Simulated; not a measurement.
**The stack of 1T-BiTeI under Bi2Te3 quintuple layer, shifted by a third of the diagonal under a gate**

Aim: charge, voltage and capacitance of the stack of 1T-BiTeI under Bi2Te3 quintuple layer, shifted by a third of the diagonal in a field-effect set-up.

Calculated with an electronic-structure code; plane-wave DFT, PBE-D3(BJ), built-in PAW.

**1. The starting structure**

The cell holds 8 atoms: 1 I, 3 Bi and 4 Te. Cell: a = 4.409 Å, b = 4.409 Å, c = 58.426 Å, α = 90.0°, β = 90.0°, γ = 120.0°. Regions: layer 1: 1T-BiTeI, 3 atoms (1 I, 1 Bi and 1 Te); layer 2: Bi2Te3 quintuple layer, 5 atoms (3 Te and 2 Bi). Vacuum lies along c.

**2. Relaxing the slab**

The starting cell is a guess, so the in-plane lattice and the atoms are relaxed first, with the slab cut off from its images along the normal.

input.yaml reads:

```yaml
crystal:
  lattice:
    - [4.408625, 0.0, 0.0]
    - [-2.2043125, 3.8179812458, 0.0]
    - [0.0, 0.0, 58.4256481363]
  atoms:
    - { symbol: I, position: [0.6666666667, 0.3333333333, 0.3825374765] }
    - { symbol: Bi, position: [0.0, 0.0, 0.4113786212] }
    - { symbol: Te, position: [0.3333333333, 0.6666666667, 0.4377469305] }
    - { symbol: Te, position: [0.6666666667, 0.3333333333, 0.4942289741] }
    - { symbol: Bi, position: [0.0, 0.0, 0.5224699958] }
    - { symbol: Te, position: [0.3333333333, 0.6666666667, 0.5558457488] }
    - { symbol: Bi, position: [0.6666666667, 0.3333333333, 0.5892215018] }
    - { symbol: Te, position: [0.0, 0.0, 0.6174625235] }
  periodic: [true, true, false]
kpoints:
  mp_grid: { grid: [12, 12, 1] }
hamiltonian:
  xc: pbe
  dispersion: d3bj
scf:
  occupations: { method: fermi_dirac, width: 0.05 }
  convergence: { dr2_threshold: 1.0e-09 }
relax:
  f_tol: 0.004
  max_steps: 90
  cell: {}
output:
  write_potential: true
  write_density: true
  volumetric_format: npy
```

Started as:

```console
dft run input.yaml --threads 4 --pin off --max-ram 12288MiB --backend cpu --events-out ev --progress --plain --runs-dir out
```

Planned after this: gated layer, added electrons 0, start network; gated layer, added electrons 0.5×10¹³ per cm², start atoms; gated layer, added electrons -0.5×10¹³ per cm², start atoms; gated layer, added electrons 2×10¹³ per cm², start atoms; gated layer, added electrons -2×10¹³ per cm², start atoms; gated layer, added electrons 6×10¹³ per cm²; gated layer, added electrons -6×10¹³ per cm²; the series together; the same run with other settings; the same run with other settings: scf.lower_state_search = "light". Settings of the main run: cutoff 420 eV, 30×30×1 k-mesh, Fermi-Dirac occupations, smearing width 0.05 eV, 2 layers, gates one, above, added electrons 0, PAW set soft 2, distance from the layer to a gate 4.5 Å.

Before running: what should come out for the gate voltage at 6×10¹³ holes per cm²?

Putting 6×10¹³ holes per cm² on the layer takes -4.33 V on the gate; how far the Fermi level moves against the bands is taken for single layers without spin and with an even electron count alone. Between the first holes and the first electrons the voltage runs over 1.30 V: the drop across the plates for that charge, plus the way of the Fermi level through the region of the 0.68 eV gap. The zero of the voltage lies where the smearing puts the uncharged Fermi level. Few carriers sample few k-points, so the slopes at the lowest densities depend on the mesh and on the temperature.

```
gap with uncharged gates                    : 0.681 eV
gate voltage at 6×10¹³ holes per cm²        : -4.33 V
gate voltage at 6×10¹³ electrons per cm²    : +4.18 V
total capacitance near 4×10¹³ holes per cm² : 2.44 µF/cm²
```

The gates are charged sheets behind model barriers, not atoms. Spin-orbit coupling is left out, which matters for the bands of elements this heavy.

Wall times in the study that this comes from, which may hold more runs than are used here (PBE-D3(BJ), Bi3Te4I, 8 atoms, cutoff 420 eV), all on 4 threads of Arm Neoverse V2, shared host:

| run | charge | k-mesh | runs | wall time |
| --- | --- | --- | --- | --- |
| cell relaxation | 0 | 12×12×1 | 1 | 5.7 min |
| SCF, bands and DOS | 0 | 30×30×1 | 1 | 7.5 min |
| SCF | -0.008255 | 30×30×1 | 1 | 6.9 min |
| SCF | +0.008255 | 30×30×1 | 1 | 6.7 min |
| SCF | -0.033021 | 30×30×1 | 1 | 6.2 min |
| SCF | +0.033021 | 30×30×1 | 1 | 6.3 min |
| SCF, bands and DOS | -0.099064 | 30×30×1 | 1 | 6.8 min |
| SCF, bands and DOS | +0.099064 | 30×30×1 | 1 | 7.7 min |
| SCF (altered settings) | -0.008255 | 30×30×1 | 2 | 6.9 to 8.2 min each |

[Logs are printed without paths, hosts, clocks, repeated set-up lines and the standing remarks that a program may print on its own settings, such as how far it seeks lower states.]

[Hosts, paths, dates, database ids (printed as entryN), source tags and the programs' standing remarks are cut or masked in the printed files.]

[Maps of the electrostatic potential energy from the program leave out the sawtooth potential of an applied field or a dipole correction, so their vacuum need not be flat; planar profiles and work functions include it.]
